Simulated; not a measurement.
## What other settings do to the phonons of W2N monolayer

Aim: a phonon run on W2N monolayer at the usual settings, then tests of other inputs against it.

Method: DFT PBEsol, scalar-relativistic, plane waves, PAW; PAW set soft_1.

## (1) The starting structure

The cell holds 3 atoms: 1 N and 2 W. Its edges and angles: a = 2.757 Å, b = 2.757 Å, c = 28.600 Å, α = 90.0°, β = 90.0°, γ = 120.0°. It derives from W2N. Vacuum lies along c.

Coordinates:

```
N W
1.0
     2.75700    0.00000    0.00000
    -1.37850    2.38764    0.00000
     0.00000    0.00000   28.60000
N W
1 2
Direct
  0.00000 0.00000 0.34965
  0.33333 0.66667 0.39993
  0.66667 0.33333 0.29937
```

## (2) Modes at Γ

The cell comes from relaxations at this level that are not shown. The zone centre comes first: it holds the modes that light can see, as far as symmetry allows. No field response is asked, since the mesh shows no gap.

Contents of input.yaml:

```yaml
crystal:
  lattice:
    - [2.7570046102, 0.0, 0.0]
    - [-1.3785023051, 2.3876360308, 0.0]
    - [0.0, 0.0, 28.6]
  atoms:
    - { symbol: "N", position: [0.0, 0.0, 0.3496503497] }
    - { symbol: W, position: [0.3333333333, 0.6666666667, 0.3999307617] }
    - { symbol: W, position: [0.6666666667, 0.3333333333, 0.2993699377] }
  periodic: [true, true, false]
kpoints:
  mp_grid: { grid: [18, 18, 1] }
hamiltonian:
  xc: pbesol
  pseudopotentials: { kind: paw, paw: { folder: soft_1 }, xc_functional: pbe }
scf:
  occupations: { method: methfessel_paxton, width: 0.2 }
output:
  eigenvalues: true
phonons:
  method: dfpt
```

On the command line:

```sh
dft run input.yaml --threads 4 --pin off --max-ram 16384MiB --backend cpu --events-out ev --progress --plain --runs-dir out
```

Numbers of over 12 decimals in the logs are rounded to 6 here.

Output:

```text
Warning: crystal.symmetry: narrowed to the stabiliser of the run's FFT grids — unitary ops 12 → 6. A phonons.method: dfpt run fills in the rows of the dynamical matrix that it does not solve by its symmetry operations, which is exact only for operations that map its FFT grids onto themselves: filled in by any other, the frequencies could depend on the order in which like atoms are typed, or, by more than the grids' own error, on where the crystal sits among the grids' points. Excluded: 6 operations. The run can therefore solve more perturbations, solve them on more k-points, or both, and cost more. [rest of the remark cut]
Engine: dft, aarch64-unknown-linux-gnu
Pseudopotentials: kind: paw
Pseudopotential: N, paw, valence charge 5, recommended cutoff 420 eV (normal), soft_1/N.paw
Pseudopotential: W, paw, valence charge 14, recommended cutoff 420 eV (normal), soft_1/W.paw
Functional definition: PBEsol
  exchange = pbesol_x
  correlation = pbesol_c
Crystal: 3 atoms, lattice volume = 188.266 Å³
Basis set: ecut = 420 eV, 3677 PW (Γ), exchange–correlation on 40×40×384 points (8 copies of the dense FFT grid, shifted against one another)
Bands: 21, of which v1, the nominal top of the filled ones, is band 17 counted from 1 (16 counted from 0)
Symmetry: 12 space group operations
k-points: 91 of 324 (irreducible under 2 space group operations, time reversal used)
Non-local potential: N, projectors of the file, l = 0: 2, l = 1: 2, l = 2: 1
Non-local potential: W, projectors of the file, l = 0: 3, l = 1: 2, l = 2: 2, l = 3: 1
PAW form: soft (Blöchl's): semilocal exchange-correlation on the pseudo side does not see the compensation charge
PAW frozen core: N, regenerated for the run's functional, and the local potential with it (the file was generated under x = pbe(κ = 0.804, μ = 0.219515), c = pbe(β = 0.066725))
PAW frozen core: W, regenerated for the run's functional, and the local potential with it (the file was generated under x = pbe(κ = 0.804, μ = 0.219515), c = pbe(β = 0.066725))
PAW one-centre angular grid: N, 110 points (default); XC on 64 Gauss nodes
PAW one-centre angular grid: W, 590 points (default); XC on 64 Gauss nodes
Initial density: superposition of atomic densities (neutral atoms: chi_scale 0, normalization atom)
Initial wavefunctions: pseudopotential atomic-orbital guess
Functional: x = pbesol(κ = 0.804, μ = 0.123457), c = pbesol(β = 0.046)
SCF iter   1: F=—  HF=-20892.707703 eV  |F-HF|=—  |Δ(HF+E_count)|=         —  Δρ=5.31e-2  dr2=7.21e0  ethr=3.10e-3  ⟨swp⟩=12.0  Hψ=16100  notcnv=0
preconditioner: auto → LDOS  [metal: Δε(μ)=0.074 eV  Ē_g=8.419 eV  σ=0.200 eV  W_gap=0.30  n_scr=18 (ndim 8)  ℏωp=11.2 eV  f_vac=0.731  D(μ)=1.93/eV (n_scr^D=12)  β→1.0]
SCF iter   2: F=—  HF=-20891.187046 eV  |F-HF|=—  |Δ(HF+E_count)|=    1.52e0  S|Δr|=    0.00e0  Δρ=2.54e-2  dr2=9.13e-1  ethr=3.10e-3  ⟨swp⟩=4.3  Hψ=6558  notcnv=0  defer=23
SCF iter   3: F=—  HF=-20890.920357 eV  |F-HF|=—  |Δ(HF+E_count)|=   2.67e-1  S|Δr|=    0.00e0  Δρ=4.34e-3  dr2=3.78e-2  ethr=2.77e-3  ⟨swp⟩=3.2  Hψ=4965  notcnv=0
SCF iter   4: F=—  HF=-20890.921086 eV  |F-HF|=—  |Δ(HF+E_count)|=   7.29e-4  S|Δr|=    0.00e0  Δρ=1.63e-3  dr2=9.08e-3  ethr=1.14e-4  ⟨swp⟩=3.3  Hψ=4160  notcnv=0
SCF iter   5: F=—  HF=-20890.919134 eV  |F-HF|=—  |Δ(HF+E_count)|=   1.95e-3  S|Δr|=    0.00e0  Δρ=4.71e-4  dr2=2.83e-4  ethr=2.75e-5  ⟨swp⟩=3.8  Hψ=4343  notcnv=0
SCF iter   6: F=—  HF=-20890.919287 eV  |F-HF|=—  |Δ(HF+E_count)|=   1.53e-4  S|Δr|=    0.00e0  Δρ=1.60e-4  dr2=8.14e-5  ethr=8.59e-7  ⟨swp⟩=3.7  Hψ=4702  notcnv=0
SCF iter   7: F=—  HF=-20890.919274 eV  |F-HF|=—  |Δ(HF+E_count)|=   1.29e-5  S|Δr|=    0.00e0  Δρ=4.43e-5  dr2=5.39e-6  ethr=2.47e-7  ⟨swp⟩=4.1  Hψ=4164  notcnv=0
SCF iter   8: F=—  HF=-20890.919276 eV  |F-HF|=—  |Δ(HF+E_count)|=   1.70e-6  S|Δr|=    0.00e0  Δρ=1.50e-5  dr2=4.18e-7  ethr=1.63e-8  ⟨swp⟩=3.6  Hψ=4451  notcnv=0
SCF iter   9: F=—  HF=-20890.919399 eV  |F-HF|=—  |Δ(HF+E_count)|=   1.23e-4  S|Δr|=    0.00e0  Δρ=3.30e-6  dr2=3.00e-8  ethr=1.27e-9  ⟨swp⟩=4.3  Hψ=4663  notcnv=0
SCF iter  10: F=—  HF=-20890.919399 eV  |F-HF|=—  |Δ(HF+E_count)|=   2.68e-8  S|Δr|=    0.00e0  Δρ=5.75e-7  dr2=4.39e-10  ethr=9.10e-11  ⟨swp⟩=3.5  Hψ=4248  notcnv=0
SCF iter  11: F=—  HF=-20890.919399 eV  |F-HF|=—  |Δ(HF+E_count)|=   5.32e-9  S|Δr|=    0.00e0  Δρ=1.37e-7  dr2=2.84e-11  ethr=1.33e-12  ⟨swp⟩=4.6  Hψ=5324  notcnv=0
SCF iter  12: F=-20890.919399 eV  HF=-20890.919399 eV  |F-HF|=2.91e-11  |Δ(HF+E_count)|=  5.02e-10  S|Δr|=    0.00e0  Δρ=2.21e-8  dr2=5.43e-13  ethr=1.00e-12  ⟨swp⟩=15.7  Hψ=16772  notcnv=0
SCF 1 converged in 12 iterations: F = -20890.919399 eV  dr2 = 5.43e-13
  greatest PAW one-centre occupation: 0.999 electrons in one spin orbital (limit 2), on the W atom at site 2 (counted from 0), in its partial waves of l = 0
DFPT response loops at Γ: preconditioner auto → none (partly filled bands, converged f_vac=0.734); β = 0.50; Broyden in place of MSR1
SCF converged after 12 iterations
Stability not checked: this state was not tested for a lower state beside it, because cold or Methfessel-Paxton smearing, or corrected tetrahedra, fill the levels in a way that the test cannot read (fill_not_monotonic; see scf.lower_state_search)
Free energy (F): -20890.919399 eV
Harris-Foulkes:  -20890.919399 eV  (|F-HF|=2.91e-11)
Internal energy: -20890.919951 eV  (E = F + TS)
E sigma→0 (E₀):  -20890.919537 eV
Entropy (-TS):   0.000552 eV (0.184 meV/atom)
Fermi energy:    -5.413465 eV
--- Per-component energies (eV) ---
  E_band       = -1037.238802
  E_kinetic    = 972.441157
  E_local      = -84078.638414  (includes V_loc(G=0)·N_el)
  E_nonlocal   = -9.695497
  E_hartree    = 41481.069358
  E_xc         = -588.598507
  E_vxc        = -534.470787  (∫ρ·V_xc dr)
  E_paw        = -17025.733868  (= ΣΔE_a)
  E_vpaw       = -349.015099  (= ΣTr[D̂ρ^β])
  E_aug_tail   = 0.001131  (compensation charges beyond the density's cutoff)
  E_ewald      = 38357.762874
  E_core_change = 0.471814  (= ΣΔE_core)
  E_smearing   = 0.000552  (= −TS)
  E_closure    = 0.000000  (closes the sum)
  Σ components = -20890.919399   (vs F -20890.919399, Δ=0.00e0)
--- Band table (eV; the first three rows and the last of 91) ---
  k-point 0: bands = [... 13 lower, -6.8711, -6.7045, -6.5397, -6.4857, -6.4857, -4.7039, -4.7039, -3.7187]
  k-point 1: bands = [... 13 lower, -7.1050, -6.7759, -6.7251, -6.3614, -6.1479, -4.8633, -4.7425, -3.6314]
  k-point 2: bands = [... 13 lower, -7.7108, -6.9312, -6.5973, -5.9933, -5.9334, -5.1045, -4.7537, -3.4735]
  k-point 90: bands = [... 13 lower, -7.4498, -7.2210, -6.7627, -5.2412, -4.1303, -3.6773, -2.1851, -1.9850]
--- Phonons (Γ-DFPT): 6 representative perturbations + reference, on 91 of 324 k-points (Σ response iterations 33) ---
  ASR residual: 6.272e-5 → 0.000e0 eV/Å²; symmetrization residual: 1.279e-5 eV/Å²
  The last average, over the group as it would stand without the narrowing to the FFT grids, took up to 2.483e-7 eV/Å² of the zone centre's force constants
  ASR residual per site (eV/Å²): 5.61e-5 6.27e-5 6.24e-5
  Γ frequencies (cm⁻¹): 0.00 0.00 0.00 93.08 93.08 148.18 332.00 332.00 608.79
  non-analytic LO–TO correction: not included (Born effective charges unavailable; polar crystals: no LO–TO splitting at Γ)
```

Wall time 81 s (4 threads of Arm Neoverse V1, shared host); peak memory 1.3 GiB; 5.2 min of CPU time.

In the SCF lines HF is the Harris–Foulkes energy and dr2 the Hartree energy of the density residual, in eV; the loop may stop once dr2 is under the threshold and the program's other checks hold. Hψ counts applications of the Hamiltonian.

Numbers from this step:

| Quantity | Value |
| --- | --- |
| gap on the k-mesh | 0 eV |
| sum-rule residual before enforcement | 6.27e-5 eV/Å² |
| point group | -3m |
| area per atom | 2.194 Å² |
| highest optical mode at the zone centre (no LO-TO term) | 608.8 cm⁻¹ |
| lowest optical zone-centre mode | 93.08 cm⁻¹ |

Patterns of degenerate modes are one choice out of their space. Modes at Γ, with each element's share of the kinetic energy:

```csv
mode,frequency (cm⁻¹),symmetry,N %,W %
1,0.0,acoustic,4,96
2,0.0,acoustic,4,96
3,0.0,acoustic,4,96
4,93.1,Eg,0,100
5,93.1,Eg,0,100
6,148.2,A1g,0,100
7,332.0,Eu,96,4
8,332.0,Eu,96,4
9,608.8,A2u,96,4
```

Displacements in mode 4 (93.1 cm⁻¹), the largest set to 1:
```
N1   0.00  0.00  0.00
W2  -0.02 -1.00  0.00
W3   0.02  1.00  0.00
```

Displacements in mode 9 (608.8 cm⁻¹), the largest set to 1:
```
N1   0.00  0.00  1.00
W2   0.00  0.00 -0.04
W3   0.00  0.00 -0.04
```

Before it was imposed, the acoustic sum rule was missed by 6.3e-5 eV/Å². Small misses are needed for a sound result but don't prove that mesh and cutoff are converged. The lowest optical mode is real, 93.1 cm⁻¹.

## (3) The dispersion

Stability and thermal properties need the whole zone. Linear response on a 6×6×1 q mesh gives force constants as far as a supercell of that size would.

Changes to input.yaml since step 2:

```diff
@@ -21 +21,10 @@
   method: dfpt
+  qmesh: [6, 6, 1]
+  temperatures: { t_max: 1000, t_step: 50 }
+  qpath:
+    path:
+      - [0.0, 0.0, 0.0]
+      - [0.5, 0.0, 0.0]
+      - [0.33333333, 0.33333333, 0.0]
+      - [0.0, 0.0, 0.0]
+    npoints: 10
```

Output:

```text
[...]
Crystal: 3 atoms, lattice volume = 188.266 Å³
Basis set: ecut = 420 eV, 3677 PW (Γ), exchange–correlation on 40×40×384 points (8 copies of the dense FFT grid, shifted against one another)
Bands: 21, of which v1, the nominal top of the filled ones, is band 17 counted from 1 (16 counted from 0)
Symmetry: 12 space group operations
k-points: 37 of 324 (irreducible under 6 space group operations, time reversal used)
[...]
SCF iter   1: F=—  HF=-20892.707812 eV  |F-HF|=—  |Δ(HF+E_count)|=         —  Δρ=5.31e-2  dr2=7.21e0  ethr=3.10e-3  ⟨swp⟩=11.9  Hψ=6554  notcnv=0
[...]
SCF iter  12: F=-20890.919399 eV  HF=-20890.919399 eV  |F-HF|=7.28e-12  |Δ(HF+E_count)|=  3.86e-10  S|Δr|=    0.00e0  Δρ=2.53e-8  dr2=8.05e-13  ethr=1.00e-12  ⟨swp⟩=15.6  Hψ=6781  notcnv=0
SCF 1 converged in 12 iterations: F = -20890.919399 eV  dr2 = 8.05e-13
[...]
phonons: the bands overlap, so this run is a metal and interpolates without the dipole-dipole term. If the crystal is really an insulator or semiconductor, its LO-TO splitting is missing
NSCF: frozen V_eff on 37 k-points
WARN: eigensolver did not converge (k=7): 1 band(s) unlocked after 2 eigensolves, warm-restarted (20 sweeps on the last) at ethr=1.42e-12 eV (storage-precision floor; scheduled 1.00e-12 eV) (lowest unlocked band 20, counted from 0; max residual 1.94e-5 eV among the unlocked bands, 1.94e-5 eV over every band; other slots of this pass that fall short are told together in one closing line; warning suppressed until the next SCF loop or pass starts)
WARN: eigensolver did not converge in 2 slots of this pass, the one above among them; of largest residual over every band (k=8): 1 band(s) unlocked (lowest unlocked band 20, counted from 0; max residual 2.00e-4 eV among the unlocked bands, 2.00e-4 eV over every band); of lowest unlocked band (k=7): band 20
[...]
DFPT response loops at q = (0, 0, 0) (fractional): preconditioner auto → none (partly filled bands, converged f_vac=0.734); β = 0.50; Broyden in place of MSR1
[...]
SCF converged after 12 iterations
[...]
Free energy (F): -20890.919399 eV
[...]
Internal energy: -20890.919951 eV  (E = F + TS)
E sigma→0 (E₀):  -20890.919537 eV
Entropy (-TS):   0.000552 eV (0.184 meV/atom)
Fermi energy:    -5.413465 eV
[...]
--- Band table (eV; the first three rows and the last of 37) ---
  k-point 0: bands = [... 13 lower, -6.8711, -6.7045, -6.5397, -6.4857, -6.4857, -4.7039, -4.7039, -3.7187]
  k-point 1: bands = [... 13 lower, -7.1050, -6.7759, -6.7251, -6.3614, -6.1479, -4.8633, -4.7425, -3.6314]
  k-point 2: bands = [... 13 lower, -7.7108, -6.9312, -6.5973, -5.9933, -5.9334, -5.1045, -4.7537, -3.4735]
  k-point 36: bands = [... 13 lower, -7.0584, -7.0584, -6.7900, -4.7186, -4.7186, -3.0445, -3.0445, -2.2050]
--- Phonons (Γ-DFPT): 6 representative perturbations + reference (Σ response iterations 26) ---
  ASR residual: 4.861e-5 → 0.000e0 eV/Å²; symmetrization residual: 2.238e-6 eV/Å²
[...]
ASR residual per site (eV/Å²): 4.86e-5 6.62e-6 7.20e-6
  Γ frequencies (cm⁻¹): 0.00 0.00 0.00 93.08 93.08 148.18 332.00 332.00 608.79
--- Phonons (arbitrary-q DFPT): 7 irreducible q on the 6×6×1 mesh ---
  q = [0.0000, 0.0000, 0.0000] (star 1, of the zone-centre solve; hermiticity 2.43e-7, symmetrization 1.34e-13, taken by the last average 2.97e-8): 0.00 0.00 0.00 93.08 93.08 148.18 332.00 332.00 608.79
  q = [0.0000, 0.1667, 0.0000] (star 6, 9 solved perturbations on 171 of 324 k-point pairs; hermiticity 5.81e-7, symmetrization 2.32e-10, taken by the last average 3.47e-8): 42.45 68.06 81.08 89.32 118.95 146.84 306.99 351.31 591.43
[...]
q = [0.1667, 0.1667, 0.0000] (star 6, 6 solved perturbations in 1485 linear systems a pass and spin channel, the states on 324 of 324 k-point pairs; hermiticity 3.08e-7, symmetrization 1.62e-10, taken by the last average 8.21e-8): 76.32 78.01 89.90 117.49 155.12 172.13 346.89 437.72 592.27
[...]
sum rule: each row above includes the acoustic sum rule's correction from the zone centre's row sums; it moved no ω² by more than (0.97 cm⁻¹)²
  mesh force constants: q→R imaginary residual 4.19e-18; ASR residual 4.861e-5 → 0.000e0 eV/Å²; symmetrization residual 1.421e-14 eV/Å²
  interpolated dispersion: 31 rows × 9 modes
  density of states and harmonic sums: on the 30×30×1 q-mesh, interpolated from the force constants of a 6×6×1 supercell (no non-analytic term)
  largest difference from the sums on the solved wave vectors: F 1.12e-2 eV, S 1.12e-5 and C_V 1.28e-6 eV/K
  zero-point energy: 0.131389 eV/cell   skipped modes (ω ≤ 0): 47, of them read as no rigid motion or as one in doubt: 44 (4.967e-1 modes/cell left out, lowest -81.17 cm⁻¹)   left out of the sums: 5.56e-2 of the cell's modes: C_V's classical limit lies that fraction below 3 k_B per atom; for a crystal, a wire or a layer, F and S can be off by more, and a phonons.interpolated_qmesh denser along its periods is the remedy for the sampling
```

Elapsed: 18 min, on 4 threads; peak memory 2.7 GiB.

This step gave:

- sum-rule residual before enforcement: 4.86e-5 eV/Å²
- lowest frequency on the path: -81.17 cm⁻¹
- highest frequency on the path or at a solved wavevector: 608.8 cm⁻¹
- lowest mode on the q mesh (acoustic modes at Γ apart): -81.17 cm⁻¹

Frequencies (cm⁻¹) solved at each irreducible wavevector; negative means imaginary. Frequencies by wavevector, by row:

```csv
q in reciprocal lattice units,star,mode 1,mode 2,mode 3,mode 4,mode 5,mode 6,mode 7,mode 8,mode 9
0 0 0,1,0,0,0,93.1,93.1,148.2,332,332,608.8
0 0.1667 0,6,42.5,68.1,81.1,89.3,119,146.8,307,351.3,591.4
0 0.3333 0,6,47.4,105.4,117.8,121.6,166.1,182.9,353.4,486.4,570
0 -0.5 0,3,-81.2,135.6,142.9,163.8,184.6,206.8,392.6,503.7,585
0.1667 0.1667 0,6,76.3,78,89.9,117.5,155.1,172.1,346.9,437.7,592.3
0.1667 0.3333 0,12,-58.3,120,140.9,147.9,176.1,196.8,402.1,502.5,564.1
0.3333 0.3333 0,2,84.7,84.7,164.5,167.1,167.1,193.7,490.1,490.1,556.9
```

Symmetry leaves 7 wavevectors to solve. The lowest mode among them, the acoustic zeros apart, lies at q = (0, -0.5, 0) and is imaginary, 81.2i cm⁻¹, so the energy falls along it.

## (4) Test: the unrelaxed cell

The change under test: the unrelaxed cell. Away from rest the second derivatives are not those of a minimum. Against the base run the input also has a 2×2×1 q mesh and a cap on SCF iterations.

The program solves this slab on a cell height of its own, 28.6 Å, in place of the one typed.

input.yaml, the sections that differ from step 3:

```yaml
crystal:
  lattice:
    - [2.9, 0.0, 0.0]
    - [-1.45, 2.51147, 0.0]
    - [0.0, 0.0, 20.0]
  atoms:
    - { symbol: "N", position: [0.0, 0.0, 0.5] }
    - { symbol: W, position: [0.333333, 0.666667, 0.56] }
    - { symbol: W, position: [0.666667, 0.333333, 0.44] }
  periodic: [true, true, false]
scf:
  occupations: { method: methfessel_paxton, width: 0.2 }
  max_iter: 90
phonons:
  method: dfpt
  qmesh: [2, 2, 1]
  temperatures: { t_max: 1000, t_step: 50 }
  qpath:
    path:
      - [0.0, 0.0, 0.0]
      - [0.5, 0.0, 0.0]
      - [0.33333333, 0.33333333, 0.0]
      - [0.0, 0.0, 0.0]
    npoints: 10
# kpoints, hamiltonian, output: as in step 3
```

Output:

```text
Warning: crystal.periodic: the lattice vector that does not repeat stood 0.000° off the slab's normal, 20.000 Å along it as the deck builds it. The run solves the slab on a vector along the normal, 28.600 Å long, with every atom where it was (on the deck's vector they left 17.60 Å outside them, and the widest stretch free of ions among them is 1.20 Å). A fractional position that the run reports is one of the run's ce [...]
Warning: the atoms were moved onto the symmetric positions of the space group found under crystal.symmetry.tolerance 1.0e-5 (fractional; no operation is sought that the atoms, as they stand in a round, miss by more than twice it, and no atom is moved by as much as it), and the run uses the moved positions. Before a round's move an operation carried an atom to 2.90e-6 Å from where it should land, the largest such dist [...]
[...]
crystal.periodic: the lattice vector that does not repeat stood 0.000° off the slab's normal, 20.000 Å along it as the deck builds it. The run solves the slab on a vector along the normal, 28.600 Å long, with every atom where it was (on the deck's vector they left 17.60 Å outside them, and the widest stretch free of ions among them is 1.20 Å). A fractional position that the run reports is one of the run's cell, which [...]
[...]
Crystal: 3 atoms, lattice volume = 208.301 Å³
Basis set: ecut = 420 eV, 4067 PW (Γ), exchange–correlation on 40×40×384 points (8 copies of the dense FFT grid, shifted against one another)
Bands: 21, of which v1, the nominal top of the filled ones, is band 17 counted from 1 (16 counted from 0)
Symmetry: 12 space group operations
k-points: 37 of 324 (irreducible under 6 space group operations, time reversal used)
[...]
SCF iter   1: F=—  HF=-20892.339959 eV  |F-HF|=—  |Δ(HF+E_count)|=         —  Δρ=5.07e-2  dr2=8.49e0  ethr=3.10e-3  ⟨swp⟩=12.3  Hψ=14519  notcnv=0
automatic band count: the SCF goes on with 25 bands, as 21 were too few: they end inside the smearing window of the response
[...]
SCF iter   2: F=—  HF=-20892.173141 eV  |F-HF|=—  |Δ(HF+E_count)|=   1.67e-1  S|Δr|=    0.00e0  Δρ=5.48e-2  dr2=8.85e0  ethr=3.10e-3  ⟨swp⟩=5.9  Hψ=3499  notcnv=0  defer=65
[...]
SCF iter  12: F=-20890.425587 eV  HF=-20890.425587 eV  |F-HF|=0.00e0  |Δ(HF+E_count)|=  2.62e-10  S|Δr|=    0.00e0  Δρ=1.93e-8  dr2=1.43e-12  ethr=1.00e-12  ⟨swp⟩=25.6  Hψ=8523  notcnv=0
SCF 1 converged in 12 iterations: F = -20890.425587 eV  dr2 = 1.43e-12
[...]
SCF converged after 12 iterations
[...]
Free energy (F): -20890.425587 eV
[...]
Internal energy: -20890.421981 eV  (E = F + TS)
E sigma→0 (E₀):  -20890.424685 eV
Entropy (-TS):   -0.003606 eV (-1.202 meV/atom)
Fermi energy:    -5.178302 eV
[...]
--- Band table (eV; the first three rows and the last of 37) ---
  k-point 0: bands = [... 13 lower, -7.1270, -6.8920, -6.8920, -6.6358, -4.8873, -4.8873, -4.7262, -4.1452, ... 4 higher]
  k-point 1: bands = [... 13 lower, -7.1581, -7.0089, -6.7995, -6.7527, -5.2068, -4.9860, -4.3651, -3.9728, ... 4 higher]
  k-point 2: bands = [... 13 lower, -7.6614, -7.1437, -6.6822, -6.5315, -5.2371, -5.0870, -4.4485, -3.6531, ... 4 higher]
  k-point 36: bands = [... 13 lower, -7.4797, -7.4797, -6.1808, -4.2227, -4.2227, -3.2242, -3.2242, -0.7031, ... 4 higher]
  ° read free of the cell's end (the report's vacuum.weakly_bound_levels)
[...]
ASR residual: 4.085e-5 → 0.000e0 eV/Å²; symmetrization residual: 2.957e-6 eV/Å²
[...]
ASR residual per site (eV/Å²): 4.09e-5 4.13e-6 5.18e-6
  Γ frequencies (cm⁻¹): 0.00 0.00 0.00 86.44 86.44 179.74 351.33 351.33 739.21
--- Phonons (arbitrary-q DFPT): 2 irreducible q on the 2×2×1 mesh ---
[...]
interpolated dispersion: 31 rows × 9 modes
[...]
```

Elapsed: 3 min, on 4 threads; peak memory 1.3 GiB; 12 min of CPU time.

The run finished. A setting was moved off its sound value on purpose, so it serves as a test and not as the result.

The fault put into the input: phonons at the unrelaxed input cell.

[end of part 1 of 2]

[Logs are printed without paths, hosts, clocks, repeated set-up lines and the standing remarks that a program may print on its own settings, such as how far it seeks lower states.]

[Hosts, paths, dates, database ids (printed as entryN), source tags and the programs' standing remarks are cut or masked in the printed files.]
